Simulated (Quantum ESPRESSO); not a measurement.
# In2Te2, 1 layer: a series in the field along the normal, part 3 of 4

Aim: how the results for In2Te2, 1 layer change with the field along the normal.

Quantum ESPRESSO 7.5; plane-wave DFT, PBE, GBRV ultrasoft pseudopotentials.

So far. Step 2 (Relaxing cell and ions of the reference):  The last row is no step: it is a fresh SCF in the final cell with a new plane-wave basis, +1 meV from the row before.

## Step 5: Band structure, 0 V/Å

Bands along a path place the edges.

m0.bands.in reads:

```
&control
  prefix = 'm0.bands'
  outdir = './out'
  pseudo_dir = './pseudo'
  calculation = 'bands'
  tefield = .true.
  dipfield = .true.
/
&system
  ibrav = 0
  nat = 4
  ntyp = 2
  ecutwfc = 40
  ecutrho = 200
  occupations = 'smearing'
  smearing = 'fd'
  degauss = 0.002
  edir = 3
  emaxpos = 0.97
  eopreg = 0.04
  eamp = 0.0
  nbnd = 25
/
&electrons
  conv_thr = 1e-07
  mixing_beta = 0.4
  electron_maxstep = 120
  mixing_mode = 'local-TF'
/
ATOMIC_SPECIES
  Te  127.6000  te_pbe_v1.uspp.F.UPF
  In  114.8180  in_pbe_v1.4.uspp.F.UPF
CELL_PARAMETERS angstrom
  4.31414513400000 0.00000000000000 0.00000000000000
  -2.15707256700000 3.73615928200000 0.00000000000000
  0.00000000000000 0.00000000000000 22.29933350300000
ATOMIC_POSITIONS crystal
  Te  0.333333333300 0.666666666700 0.374384776300
  In  0.000000000000 0.000000000000 0.437494198400
  In  0.000000000000 0.000000000000 0.562505801600
  Te  0.333333333300 0.666666666700 0.625615223700
K_POINTS crystal_b
4
  0.0000000000 0.0000000000 0.0000000000 10
  0.5000000000 0.0000000000 0.0000000000 10
  0.3333333333 0.3333333333 0.0000000000 10
  0.0000000000 0.0000000000 0.0000000000 1
```

Launch:

```
cp -r out/m0.scf.save out/m0.bands.save
cp out/m0.scf.xml out/m0.bands.xml
OMP_NUM_THREADS=1 mpirun -n 4 pw.x -nk 4 -in m0.bands.in > m0.bands.out
```

The program printed:

```text
[banner, memory and clock lines left out]
Program PWSCF v.7.5 starts

          URL

     Presently no symmetry can be used with electric field

     Atomic positions and unit cell read from directory:
     ./out/m0.bands.save/

     G-vector sticks info

     bravais-lattice index     =            0
     lattice parameter (alat)  =       8.1526  a.u.
     unit-cell volume          =    2425.5410 (a.u.)^3
     number of atoms/cell      =            4
     number of atomic types    =            2
     number of electrons       =        38.00
     number of Kohn-Sham states=           25
     kinetic-energy cutoff     =      40.0000  Ry
     charge density cutoff     =     200.0000  Ry
     Exchange-correlation=  SLA  PW   PBX  PBC
                           (   1   4   3   4   0   0   0)

     celldm(1)=   8.152553  celldm(2)=   0.000000  celldm(3)=   0.000000
     celldm(4)=   0.000000  celldm(5)=   0.000000  celldm(6)=   0.000000

     crystal axes: (cart. coord. in units of alat)
               a(1) = (   1.000000   0.000000   0.000000 )
               a(2) = (  -0.500000   0.866025   0.000000 )
               a(3) = (   0.000000   0.000000   5.168888 )

     reciprocal axes: (cart. coord. in units 2 pi/alat)
               b(1) = (  1.000000  0.577350 -0.000000 )
               b(2) = (  0.000000  1.154701  0.000000 )
               b(3) = (  0.000000 -0.000000  0.193465 )

     PseudoPot. # 1 for Te read from file:
     ./pseudo/te_pbe_v1.uspp.F.UPF
     Pseudo is Ultrasoft + core correction, Zval =  6.0
     Generated by new atomic code, or converted to UPF format
     Using radial grid of  891 points,  5 beta functions with:
                l(1) =   0
                l(2) =   0
                l(3) =   1
                l(4) =   1
                l(5) =   2
     Q(r) pseudized with  6 coefficients,  rinner =    1.800   1.800   1.800
                                                       1.800   1.800

     PseudoPot. # 2 for In read from file:
     ./pseudo/in_pbe_v1.4.uspp.F.UPF
     Pseudo is Ultrasoft + core correction, Zval = 13.0
     Generated by new atomic code, or converted to UPF format
     Using radial grid of  889 points,  6 beta functions with:
                l(1) =   0
                l(2) =   0
                l(3) =   1
                l(4) =   1
                l(5) =   2
                l(6) =   2
     Q(r) pseudized with  6 coefficients,  rinner =    1.400   1.400   1.400
                                                       1.400   1.400

     atomic species   valence    mass     pseudopotential
     Te                6.00   127.60000     Te( 1.00)
     In               13.00   114.81800     In( 1.00)

     No symmetry found

   Cartesian axes

     site n.     atom                  positions (alat units)
         1        Te     tau(   1) = (  -0.0000000   0.5773503   1.9351530  )
         2        In     tau(   2) = (   0.0000000   0.0000000   2.2613586  )
         3        In     tau(   3) = (   0.0000000   0.0000000   2.9075296  )
         4        Te     tau(   4) = (  -0.0000000   0.5773503   3.2337351  )

     number of k points=    31  Fermi-Dirac smearing, width (Ry)=  0.0020
                       cart. coord. in units 2pi/alat
        k(    1) = (   0.0000000   0.0000000   0.0000000), wk =   0.0645161
        k(    2) = (   0.0500000   0.0288675   0.0000000), wk =   0.0645161
        k(    3) = (   0.1000000   0.0577350   0.0000000), wk =   0.0645161
        k(    4) = (   0.1500000   0.0866025   0.0000000), wk =   0.0645161
        k(    5) = (   0.2000000   0.1154701   0.0000000), wk =   0.0645161
        k(    6) = (   0.2500000   0.1443376   0.0000000), wk =   0.0645161
        k(    7) = (   0.3000000   0.1732051   0.0000000), wk =   0.0645161
        k(    8) = (   0.3500000   0.2020726   0.0000000), wk =   0.0645161
        k(    9) = (   0.4000000   0.2309401   0.0000000), wk =   0.0645161
        k(   10) = (   0.4500000   0.2598076   0.0000000), wk =   0.0645161
        k(   11) = (   0.5000000   0.2886751   0.0000000), wk =   0.0645161
        k(   12) = (   0.4833333   0.3175426   0.0000000), wk =   0.0645161
        k(   13) = (   0.4666667   0.3464102   0.0000000), wk =   0.0645161
        k(   14) = (   0.4500000   0.3752777   0.0000000), wk =   0.0645161
        k(   15) = (   0.4333333   0.4041452   0.0000000), wk =   0.0645161
        k(   16) = (   0.4166667   0.4330127   0.0000000), wk =   0.0645161
        k(   17) = (   0.4000000   0.4618802   0.0000000), wk =   0.0645161
        k(   18) = (   0.3833333   0.4907477   0.0000000), wk =   0.0645161
        k(   19) = (   0.3666667   0.5196152   0.0000000), wk =   0.0645161
        k(   20) = (   0.3500000   0.5484828   0.0000000), wk =   0.0645161
        k(   21) = (   0.3333333   0.5773503   0.0000000), wk =   0.0645161
        k(   22) = (   0.3000000   0.5196152   0.0000000), wk =   0.0645161
        k(   23) = (   0.2666667   0.4618802   0.0000000), wk =   0.0645161
        k(   24) = (   0.2333333   0.4041452   0.0000000), wk =   0.0645161
        k(   25) = (   0.2000000   0.3464102   0.0000000), wk =   0.0645161
        k(   26) = (   0.1666667   0.2886751   0.0000000), wk =   0.0645161
        k(   27) = (   0.1333333   0.2309401   0.0000000), wk =   0.0645161
        k(   28) = (   0.1000000   0.1732051   0.0000000), wk =   0.0645161
        k(   29) = (   0.0666667   0.1154701   0.0000000), wk =   0.0645161
        k(   30) = (   0.0333333   0.0577350   0.0000000), wk =   0.0645161
        k(   31) = (   0.0000000   0.0000000   0.0000000), wk =   0.0645161

     Dense  grid:   115977 G-vectors     FFT dimensions: (  40,  40, 192)

     Smooth grid:    83125 G-vectors     FFT dimensions: (  36,  36, 180)

     The potential is recalculated from file :
     ./out/m0.bands.save/charge-density

     negative rho (up, down):  1.135E-04 0.000E+00

     Adding external electric field

     Computed dipole along edir(3) :
        Dipole                0.0000 Ry au,          0.0001 Debye
        Dipole field          0.0000 Ry au,

        Potential amp.       -0.0000 Ry
        Total length         40.4540 bohr

     Starting wfcs are   26 randomized atomic wfcs

     Band Structure Calculation
     Davidson diagonalization with overlap

     ethr =  2.63E-10,  avg # of iterations = 54.0

     End of band structure calculation

          k = 0.0000 0.0000 0.0000 ( 10399 PWs)   bands (ev):

   -15.4624 -15.2867 -15.2867 -15.2003 -15.2003 -15.1870 -15.1870 -15.0344
   -15.0344 -14.9224 -12.2400 -12.1178  -6.3614  -4.1790  -1.5268  -1.5268
    -1.4144  -1.4144  -1.3137   0.3371   1.2122   2.6627   2.6627   3.6555
     3.6591

[...]
-15.4562 -15.3195 -15.2872 -15.2123 -15.2056 -15.1871 -15.1732 -15.0520
   -15.0365 -14.9047 -11.9407 -11.8294  -6.2950  -4.4560  -3.0772  -2.7017
    -1.9836  -1.8184  -1.3190   1.1632   1.3717   2.8756   3.0580   3.1708
     4.0585

          k = 0.2500 0.1443 0.0000 ( 10340 PWs)   bands (ev):

   -15.4535 -15.3336 -15.2875 -15.2239 -15.2079 -15.1809 -15.1671 -15.0579
   -15.0373 -14.8979 -11.7914 -11.6872  -6.3195  -4.7386  -3.4428  -2.8407
    -2.1549  -1.9733  -1.4217   1.0813   1.1382   2.9808   3.0808   3.1397
     4.2413

          k = 0.3000 0.1732 0.0000 ( 10358 PWs)   bands (ev):

   -15.4508 -15.3475 -15.2881 -15.2356 -15.2101 -15.1748 -15.1610 -15.0629
   -15.0383 -14.8914 -11.6295 -11.5341  -6.4006  -5.0849  -3.6779  -2.8524
    -2.3121  -2.1167  -1.5891   0.9071   0.9877   2.8842   2.9489   3.1777
     4.4055

          k = 0.3500 0.2021 0.0000 ( 10358 PWs)   bands (ev):

   -15.4485 -15.3597 -15.2887 -15.2460 -15.2120 -15.1691 -15.1554 -15.0670
   -15.0392 -14.8858 -11.4697 -11.3847  -6.5347  -5.4261  -3.7725  -2.7951
    -2.4441  -2.2377  -1.8074   0.7090   0.9187   2.7203   2.7810   3.1835
     4.6674

          k = 0.4000 0.2309 0.0000 ( 10382 PWs)   bands (ev):

   -15.4466 -15.3693 -15.2893 -15.2543 -15.2136 -15.1645 -15.1510 -15.0699
   -15.0399 -14.8815 -11.3310 -11.2566  -6.6860  -5.7086  -3.7577  -2.7163
    -2.5432  -2.3290  -2.0385   0.5327   0.9045   2.5714   2.6250   3.1738
     4.7695

          k = 0.4500 0.2598 0.0000 ( 10378 PWs)   bands (ev):

   -15.4455 -15.3753 -15.2896 -15.2596 -15.2146 -15.1615 -15.1481 -15.0716
   -15.0403 -14.8788 -11.2352 -11.1689  -6.8039  -5.8945  -3.6960  -2.6519
    -2.6046  -2.3856  -2.2256   0.4109   0.9125   2.4729   2.5185   3.1623
     4.8069

          k = 0.5000 0.2887 0.0000 ( 10398 PWs)   bands (ev):

   -15.4451 -15.3774 -15.2897 -15.2616 -15.2149 -15.1605 -15.1472 -15.0723
   -15.0404 -14.8779 -11.2008 -11.1376  -6.8482  -5.9594  -3.6622  -2.6272
    -2.6253  -2.4047  -2.3004   0.3673   0.9182   2.4388   2.4810   3.1576
     4.8158

          k = 0.4833 0.3175 0.0000 ( 10386 PWs)   bands (ev):

   -15.4448 -15.3774 -15.2900 -15.2615 -15.2145 -15.1608 -15.1474 -15.0720
   -15.0406 -14.8779 -11.1975 -11.1346  -6.8462  -5.9563  -3.6620  -2.6595
    -2.6502  -2.4229  -2.2996   0.4045   0.9589   2.4455   2.5129   3.1221
     4.8406

          k = 0.4667 0.3464 0.0000 ( 10394 PWs)   bands (ev):

   -15.4445 -15.3774 -15.2909 -15.2613 -15.2136 -15.1617 -15.1481 -15.0714
   -15.0413 -14.8777 -11.1878 -11.1256  -6.8404  -5.9474  -3.6638  -2.7498
    -2.7355  -2.4504  -2.2994   0.5038   1.0653   2.4650   2.6086   3.0410
     4.8841

          k = 0.4500 0.3753 0.0000 ( 10408 PWs)   bands (ev):

   -15.4439 -15.3775 -15.2922 -15.2611 -15.2121 -15.1631 -15.1492 -15.0703
   -15.0423 -14.8775 -11.1725 -11.1114  -6.8315  -5.9336  -3.6748  -2.8877
    -2.8660  -2.4576  -2.3031   0.6365   1.1936   2.4925   2.7657   2.9771
     4.6551

          k = 0.4333 0.4041 0.0000 ( 10380 PWs)   bands (ev):

   -15.4432 -15.3776 -15.2939 -15.2607 -15.2101 -15.1648 -15.1503 -15.0687
   -15.0436 -14.8771 -11.1523 -11.0928  -6.8209  -5.9165  -3.7078  -3.0765
    -2.9713  -2.4483  -2.3133   0.7741   1.2868   2.5156   2.9702   3.0061
     4.4442

          k = 0.4167 0.4330 0.0000 ( 10356 PWs)   bands (ev):

   -15.4423 -15.3777 -15.2956 -15.2604 -15.2077 -15.1668 -15.1516 -15.0670
   -15.0452 -14.8767 -11.1289 -11.0712  -6.8101  -5.8982  -3.7741  -3.2725
    -3.0342  -2.4305  -2.3326   0.8976   1.3062   2.5324   3.1642   3.1787
     4.3105

          k = 0.4000 0.4619 0.0000 ( 10354 PWs)   bands (ev):

   -15.4415 -15.3780 -15.2973 -15.2603 -15.2052 -15.1690 -15.1527 -15.0651
   -15.0471 -14.8763 -11.1040 -11.0483  -6.8008  -5.8813  -3.8684  -3.4549
    -3.0441  -2.4088  -2.3636   0.9977   1.2604   2.5549   3.3023   3.4169
     4.3448

          k = 0.3833 0.4907 0.0000 ( 10374 PWs)   bands (ev):

   -15.4408 -15.3784 -15.2988 -15.2604 -15.2029 -15.1711 -15.1536 -15.0631
   -15.0491 -14.8758 -11.0799 -11.0263  -6.7947  -5.8685  -3.9691  -3.6088
    -3.0120  -2.4083  -2.3867   1.0716   1.1856   2.5838   3.2977   3.7011
     4.5836

          k = 0.3667 0.5196 0.0000 ( 10370 PWs)   bands (ev):

   -15.4402 -15.3788 -15.3000 -15.2606 -15.2009 -15.1729 -15.1543 -15.0612
   -15.0510 -14.8755 -11.0592 -11.0074  -6.7922  -5.8614  -4.0545  -3.7240
    -2.9539  -2.4661  -2.3671   1.1137   1.1194   2.6128   3.2380   3.9504
     4.9381

          k = 0.3500 0.5485 0.0000 ( 10352 PWs)   bands (ev):

   -15.4398 -15.3791 -15.3006 -15.2607 -15.1996 -15.1740 -15.1545 -15.0595
   -15.0527 -14.8752 -11.0447 -10.9942  -6.7927  -5.8598  -4.1104  -3.7940
    -2.8886  -2.5285  -2.3532   1.0644   1.1438   2.6351   3.1868   4.1096
     5.3112

          k = 0.3333 0.5774 0.0000 ( 10350 PWs)   bands (ev):

   -15.4397 -15.3793 -15.3008 -15.2608 -15.1991 -15.1744 -15.1546 -15.0588
   -15.0535 -14.8751 -11.0392 -10.9892  -6.7937  -5.8604  -4.1297  -3.8170
    -2.8530  -2.5629  -2.3480   1.0471   1.1502   2.6439   3.1682   4.1591
     5.6000

          k = 0.3000 0.5196 0.0000 ( 10360 PWs)   bands (ev):

   -15.4403 -15.3784 -15.3000 -15.2601 -15.2005 -15.1734 -15.1545 -15.0608
   -15.0512 -14.8756 -11.0655 -11.0130  -6.7809  -5.8440  -4.0537  -3.7335
    -2.9964  -2.4211  -2.3729   1.1148   1.1428   2.6006   3.2358   4.0348
     5.1900

          k = 0.2667 0.4619 0.0000 ( 10350 PWs)   bands (ev):

   -15.4419 -15.3747 -15.2980 -15.2572 -15.2032 -15.1720 -15.1548 -15.0634
   -15.0478 -14.8774 -11.1504 -11.0901  -6.7226  -5.7592  -3.8425  -3.5141
    -3.2350  -2.4507  -2.1687   1.1605   1.2930   2.4761   3.3916   3.8111
     4.7397

          k = 0.2333 0.4041 0.0000 ( 10350 PWs)   bands (ev):

   -15.4446 -15.3676 -15.2952 -15.2514 -15.2054 -15.1723 -15.1564 -15.0644
   -15.0445 -14.8809 -11.2908 -11.2186  -6.6104  -5.5737  -3.5353  -3.4321
    -3.2048  -2.5686  -1.9038   1.2268   1.5132   2.3394   3.5580   3.5901
     4.2792

          k = 0.2000 0.3464 0.0000 ( 10350 PWs)   bands (ev):

   -15.4477 -15.3568 -15.2925 -15.2425 -15.2066 -15.1748 -15.1597 -15.0634
   -15.0418 -14.8861 -11.4695 -11.3841  -6.4716  -5.2891  -3.5401  -3.1455
    -2.8449  -2.6932  -1.6616   1.3187   1.6557   2.3177   3.4052   3.6980
     3.8637

          k = 0.1667 0.2887 0.0000 ( 10348 PWs)   bands (ev):

   -15.4511 -15.3430 -15.2901 -15.2311 -15.2066 -15.1792 -15.1646 -15.0602
   -15.0395 -14.8928 -11.6632 -11.5657  -6.3557  -4.9399  -3.4741  -2.7764
    -2.7362  -2.4689  -1.4690   1.3873   1.6850   2.4091   3.2865   3.5303
     3.8451

          k = 0.1333 0.2309 0.0000 ( 10346 PWs)   bands (ev):

   -15.4544 -15.3274 -15.2883 -15.2185 -15.2056 -15.1848 -15.1706 -15.0550
   -15.0376 -14.9005 -11.8497 -11.7425  -6.2987  -4.5950  -3.2176  -2.7473
    -2.3367  -2.1138  -1.3416   1.3757   1.7356   2.4076   3.2336   3.3281
     4.0045

          k = 0.1000 0.1732 0.0000 ( 10347 PWs)   bands (ev):

   -15.4575 -15.3120 -15.2873 -15.2061 -15.2039 -15.1906 -15.1767 -15.0485
   -15.0362 -14.9083 -12.0114 -11.8972  -6.2976  -4.3453  -2.7946  -2.5287
    -1.9902  -1.8128  -1.2772   1.2289   1.8719   2.2542   3.1122   3.2987
     3.9723

          k = 0.0667 0.1155 0.0000 ( 10339 PWs)   bands (ev):

   -15.4601 -15.2987 -15.2868 -15.2022 -15.1958 -15.1957 -15.1819 -15.0416
   -15.0352 -14.9153 -12.1356 -12.0168  -6.3241  -4.2254  -2.2756  -2.1196
    -1.7317  -1.5907  -1.2598   0.9280   1.8101   2.2449   2.8861   3.4345
     3.8107

          k = 0.0333 0.0577 0.0000 ( 10381 PWs)   bands (ev):

   -15.4618 -15.2897 -15.2867 -15.2008 -15.1991 -15.1893 -15.1857 -15.0365
   -15.0346 -14.9205 -12.2135 -12.0921  -6.3508  -4.1865  -1.7791  -1.6539
    -1.5773  -1.4580  -1.2759   0.5472   1.4182   2.5187   2.7175   3.6152
     3.7033

          k = 0.0000 0.0000 0.0000 ( 10399 PWs)   bands (ev):

   -15.4624 -15.2867 -15.2867 -15.2003 -15.2003 -15.1870 -15.1870 -15.0344
   -15.0344 -14.9224 -12.2400 -12.1178  -6.3614  -4.1790  -1.5268  -1.5268
    -1.4144  -1.4144  -1.3137   0.3371   1.2122   2.6627   2.6627   3.6555
     3.6591

     XML data file, pseudopotentials, collected wavefunctions

                                        0.00s GPU  (     615 calls)
```

The job ended after 17 s (4 MPI ranks of AMD EPYC 9B45 (Zen 5), shared host; peak memory 0.48 GiB; 66 s of CPU time).

Read from the output:

* valence top, on the run's zero: -1.260 eV
* gap by band count: 1.597 eV

Band numbers count within the set of bands kept for display. The electronic bands at the labelled points (eV, zero at the highest filled level of the SCF mesh; v1 is the highest filled band, c1 the lowest empty one):

| point | v4 | v3 | v2 | v1 | c1 | c2 | c3 | c4 |
| --- | --- | --- | --- | --- | --- | --- | --- | --- |
| Γ | -0.24 | -0.13 | -0.13 | -0.03 | 1.62 | 2.49 | 3.95 | 3.95 |
| halfway | -1.56 | -0.87 | -0.69 | -0.14 | 2.36 | 2.42 | 4.26 | 4.36 |
| M | -1.34 | -1.34 | -1.12 | -1.02 | 1.65 | 2.20 | 3.72 | 3.76 |
| halfway | -1.99 | -1.75 | -1.15 | -1.05 | 2.18 | 2.59 | 3.81 | 4.45 |
| K | -2.53 | -1.57 | -1.28 | -1.07 | 2.33 | 2.43 | 3.93 | 4.45 |
| halfway | -1.49 | -1.45 | -1.19 | -0.19 | 2.67 | 2.97 | 3.69 | 4.57 |
| Γ | -0.24 | -0.13 | -0.13 | -0.03 | 1.62 | 2.49 | 3.95 | 3.95 |

Along this path the valence top lies between K and Γ and the conduction bottom at Γ.

## Step 6: Ground state, 0.05 V/Å

m1.scf.in reads:

```
&control
  prefix = 'm1.scf'
  outdir = './out'
  pseudo_dir = './pseudo'
  calculation = 'scf'
  tprnfor = .true.
  tefield = .true.
  dipfield = .true.
/
&system
  ibrav = 0
  nat = 4
  ntyp = 2
  ecutwfc = 40
  ecutrho = 200
  occupations = 'smearing'
  smearing = 'fd'
  degauss = 0.002
  edir = 3
  emaxpos = 0.97
  eopreg = 0.04
  eamp = 0.00097235
  nbnd = 25
/
&electrons
  conv_thr = 1e-09
  mixing_beta = 0.4
  electron_maxstep = 120
  mixing_mode = 'plain'
  startingpot = 'file'
/
ATOMIC_SPECIES
  Te  127.6000  te_pbe_v1.uspp.F.UPF
  In  114.8180  in_pbe_v1.4.uspp.F.UPF
CELL_PARAMETERS angstrom
  4.31414513400000 0.00000000000000 0.00000000000000
  -2.15707256700000 3.73615928200000 0.00000000000000
  0.00000000000000 0.00000000000000 22.29933350300000
ATOMIC_POSITIONS crystal
  Te  0.333333333300 0.666666666700 0.374384776300
  In  0.000000000000 0.000000000000 0.437494198400
  In  0.000000000000 0.000000000000 0.562505801600
  Te  0.333333333300 0.666666666700 0.625615223700
K_POINTS automatic
  6 6 1 0 0 0
```

Launch:

```
cp -r out/m0.scf.save out/m1.scf.save
OMP_NUM_THREADS=1 mpirun -n 4 pw.x -nk 2 -in m1.scf.in > m1.scf.out
```

The program printed:

```text
[banner, memory and clock lines left out]
Program PWSCF v.7.5 starts
[...]
number of electrons       =        38.00
     number of Kohn-Sham states=           25
     kinetic-energy cutoff     =      40.0000  Ry
     charge density cutoff     =     200.0000  Ry
[...]
number of k points=    20  Fermi-Dirac smearing, width (Ry)=  0.0020
[...]
Dense  grid:   115977 G-vectors     FFT dimensions: (  40,  40, 192)
[...]
The initial density is read from file :
[...]
negative rho (up, down):  1.135E-04 0.000E+00
[...]
Starting wfcs are   26 randomized atomic wfcs
[...]
negative rho (up, down):  1.133E-04 0.000E+00
[...]
estimated scf accuracy    <       0.00583647 Ry
[...]
negative rho (up, down):  1.133E-04 0.000E+00
[...]
estimated scf accuracy    <       0.06059121 Ry
[...]
negative rho (up, down):  1.133E-04 0.000E+00
[...]
estimated scf accuracy    <       0.00000556 Ry
[...]
negative rho (up, down):  1.133E-04 0.000E+00
[...]
estimated scf accuracy    <       0.00000121 Ry
[...]
negative rho (up, down):  1.134E-04 0.000E+00
[...]
estimated scf accuracy    <       0.00000025 Ry
[...]
negative rho (up, down):  1.134E-04 0.000E+00
[...]
estimated scf accuracy    <       0.00000005 Ry
[...]
negative rho (up, down):  1.134E-04 0.000E+00
[...]
estimated scf accuracy    <          5.1E-09 Ry
[...]
negative rho (up, down):  1.135E-04 0.000E+00
[...]
Computed dipole along edir(3) :
        Dipole                0.0666 Ry au,          0.1694 Debye
        Dipole field          0.0003 Ry au,
        E field amplitude [Ha a.u.]:  9.7235E-04
        Potential amp.        0.0507 Ry
        Total length         40.4540 bohr
[...]
the Fermi energy is    -0.5359 ev
!    total energy              =    -320.04828167 Ry
     estimated scf accuracy    <          6.4E-10 Ry
     smearing contrib. (-TS)   =      -0.00000000 Ry
     internal energy E=F+TS    =    -320.04828167 Ry
[...]
one-electron contribution =   -1163.62710344 Ry
     hartree contribution      =     596.18768017 Ry
     xc contribution           =    -104.41585288 Ry
     ewald contribution        =     351.80710105 Ry
     electric field correction =      -0.00010657 Ry
     convergence has been achieved in   8 iterations
     negative rho (up, down):  1.135E-04 0.000E+00
[...]
Total force =     0.005588     Total SCF correction =     0.000130
[...]
```

Elapsed: 15 s, on 4 MPI ranks; peak memory 0.51 GiB.

Numbers from this step:

| Quantity | Value |
| --- | --- |
| free energy | -4354.4787 eV |
| Fermi energy | -0.5359 eV |
| dipole along the normal | 0.03527 e·Å |
| valence top, on the run's zero | -1.275 eV |
| conduction bottom, on the run's zero | 0.3441 eV |
| gap by band count | 1.619 eV |

(Continued in part 4 of 4.)

[Logs are printed without paths, hosts, clocks, repeated set-up lines and the standing remarks that a program may print on its own settings, such as how far it seeks lower states.]

[Hosts, paths, dates, database ids (printed as entryN), source tags and the programs' standing remarks are cut or masked in the printed files.]

[Maps of the electrostatic potential energy from the unnamed code leave out the sawtooth potential of an applied field or a dipole correction, so their vacuum need not be flat; planar profiles and work functions include it.]
